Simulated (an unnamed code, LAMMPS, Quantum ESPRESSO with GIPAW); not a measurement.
# What 23Na and 17O NMR sees in a model phosphosilicate glass

The model is a phosphosilicate glass of 25 atoms, P2Si4Na4O15, relaxed by DFT.

```xyz
25
Lattice="7.0434 0.6782 0.0617 0.6782 7.2898 0.5926 0.0617 0.5926 6.9049" Properties=species:S:1:pos:R:3 pbc="T T T"
P     5.9406    6.5165    5.1148
P     2.6728    1.8954    0.4529
Si    0.6949    1.7856    2.6788
Si    2.4471    3.6164    4.4796
Si    4.6622    3.4113    2.2857
Si    1.1697    5.9627    3.1563
Na    5.8503    2.7548    5.3439
Na    3.0698    6.2477    6.7419
Na    6.7551    5.4168    0.7642
Na    4.1724    6.6715    2.6783
O     6.2782    5.0983    5.6204
O     1.5405    5.4010    1.7382
O     1.4158    2.3937    1.2899
O     3.3820    8.3426    7.6031
O     3.8644    3.2815    3.7404
O     6.1511    2.7712    2.6531
O     2.7625    3.4612    6.1204
O     4.6898    4.7975    1.5704
O     1.9845    5.1513    4.3763
O     1.3015    2.5544    3.9922
O     3.9586    2.2065    1.3046
O     6.5964    6.6191    3.5712
O     6.6176    7.6275    5.9418
O     1.7233    7.5213    3.3854
O     4.4507    6.7360    4.8809
```

Atoms are numbered through the whole cell, in this order.

| atom | surroundings | further | mean bond (Å) | bridge angle (°) |
| --- | --- | --- | --- | --- |
| Na7 | Na[5] | - | 2.596 | - |
| Na8 | Na[6] | - | 2.555 | - |
| Na9 | Na[5] | - | 2.429 | - |
| Na10 | Na[6] | - | 2.518 | - |
| O11 | non-bridging P-O | near 2 Na | 1.543 | - |
| O12 | non-bridging Si-O | near 2 Na | 1.570 | - |
| O13 | bridging P-O-Si | near 1 Na | 1.635 | 131 |
| O14 | non-bridging P-O | near 2 Na | 1.477 | - |
| O15 | bridging Si-O-Si | near 1 Na | 1.649 | 143 |
| O16 | bridging Si-O-Si | near 1 Na | 1.640 | 164 |
| O17 | bridging P-O-Si | near 1 Na | 1.626 | 145 |
| O18 | non-bridging Si-O | near 3 Na | 1.560 | - |
| O19 | bridging Si-O-Si | near 1 Na | 1.641 | 130 |
| O20 | bridging Si-O-Si | near 1 Na | 1.637 | 143 |
| O21 | bridging P-O-Si | near 1 Na | 1.639 | 142 |
| O22 | bridging P-O-Si | near 1 Na | 1.668 | 125 |
| O23 | non-bridging P-O | near 2 Na | 1.542 | - |
| O24 | bridging Si-O-Si | near 1 Na | 1.634 | 146 |
| O25 | non-bridging P-O | near 2 Na | 1.524 | - |

**Question.** What NMR parameters does DFT with PBE give for these sites (GIPAW shieldings, PAW field gradients)?

To turn shieldings into shifts, lines fitted to measured solids are used. 17O: δ = (263.5 − σ) / 1.182, zero at liquid water, fitted to 7 measured sites in Al2O3, Li2SO4·H2O, MgO, Na2Si2O5 and SiO2, with a scatter of 5.0 ppm (standard error over the points kept). Those crystals were relaxed in atoms and cell by the unnamed code on the PAW set used for this model (soft_1). The σ that goes into the line is σ_iso plus the shape term of a spherical sample, 7.2 ppm here.

σ_iso holds no macroscopic shape term. C_Q is for 23Na and 17O.

| atom | σ_iso (ppm) | span (ppm) | δ_iso (ppm) | C_Q (MHz) | η_Q |
| --- | --- | --- | --- | --- | --- |
| Na7 | 568.6 | 44.3 | - | -5.63 | 0.19 |
| Na8 | 557.6 | 29.6 | - | -3.87 | 0.40 |
| Na9 | 525.4 | 58.3 | - | -5.36 | 0.84 |
| Na10 | 540.1 | 47.1 | - | -4.89 | 0.93 |
| O11 | 159.0 | 96.3 | 82.4 | -5.94 | 0.14 |
| O12 | 197.3 | 59.0 | 49.9 | -2.92 | 0.10 |
| O13 | 151.4 | 90.5 | 88.8 | -7.60 | 0.36 |
| O14 | 151.9 | 75.9 | 88.4 | -5.03 | 0.14 |
| O15 | 199.1 | 85.4 | 48.5 | -6.10 | 0.39 |
| O16 | 212.8 | 96.7 | 36.8 | -6.73 | 0.13 |
| O17 | 173.6 | 115.5 | 70.0 | -8.02 | 0.21 |
| O18 | 206.8 | 81.4 | 41.9 | -3.15 | 0.05 |
| O19 | 187.6 | 67.1 | 58.2 | -5.47 | 0.46 |
| O20 | 205.3 | 78.1 | 43.2 | -6.33 | 0.39 |
| O21 | 155.5 | 103.5 | 85.3 | -7.72 | 0.17 |
| O22 | 144.8 | 103.0 | 94.4 | -6.48 | 0.59 |
| O23 | 164.6 | 86.6 | 77.6 | -5.65 | 0.19 |
| O24 | 200.0 | 77.2 | 47.7 | -5.94 | 0.29 |
| O25 | 155.1 | 98.4 | 85.7 | -5.19 | 0.32 |

Non-bridging oxygens have smaller couplings than bridging ones (mean P_Q 4.7 against 6.8 MHz), as their bonds to the modifiers are more ionic. Over the 5 sites of class bridging Si-O-Si, δ_iso falls with the mean bridging angle, by 0.60 ppm for each degree (correlation -0.93; few points, so a rough guide). The shares of structural units belong to this one small cell, cooled at 20 K/ps, and are not those of a real glass; strain and the lack of motion tend to raise C_Q of tetrahedral and modifier sites. In tests on four oxide crystals this set-up gave field gradients 4 to 9 % above those of a second PAW code at oxygen, and 6 % below at Al in corundum. The k mesh (2×2×2, shifted) is coarse and was not converged for this cell.

Measured cost of this study's runs, whether or not they are used above (PBE, Na4Si4P2O15, 25 atoms, k-mesh 2×2×2), on shared hosts:

| program | run | cutoff | hardware | wall time |
| --- | --- | --- | --- | --- |
| unnamed code | SCF and fields at the nuclei | 420 eV | 4 threads of Arm Neoverse V2 | 6.9 s |

Each time is that of one step. Some steps read the files of earlier runs, which need not all be listed here.

[Logs are printed without paths, hosts, clocks, repeated set-up lines and the standing remarks that a program may print on its own settings, such as how far it seeks lower states.]

[Hosts, paths, dates, database ids (printed as entryN), source tags and the programs' standing remarks are cut or masked in the printed files.]

[Where a shifted k mesh is named, it is that of the shielding runs; field gradients and relaxations by the unnamed code can have run on the unshifted mesh.]

[This study's Quantum ESPRESSO runs used a patched development version (8.0dev).]
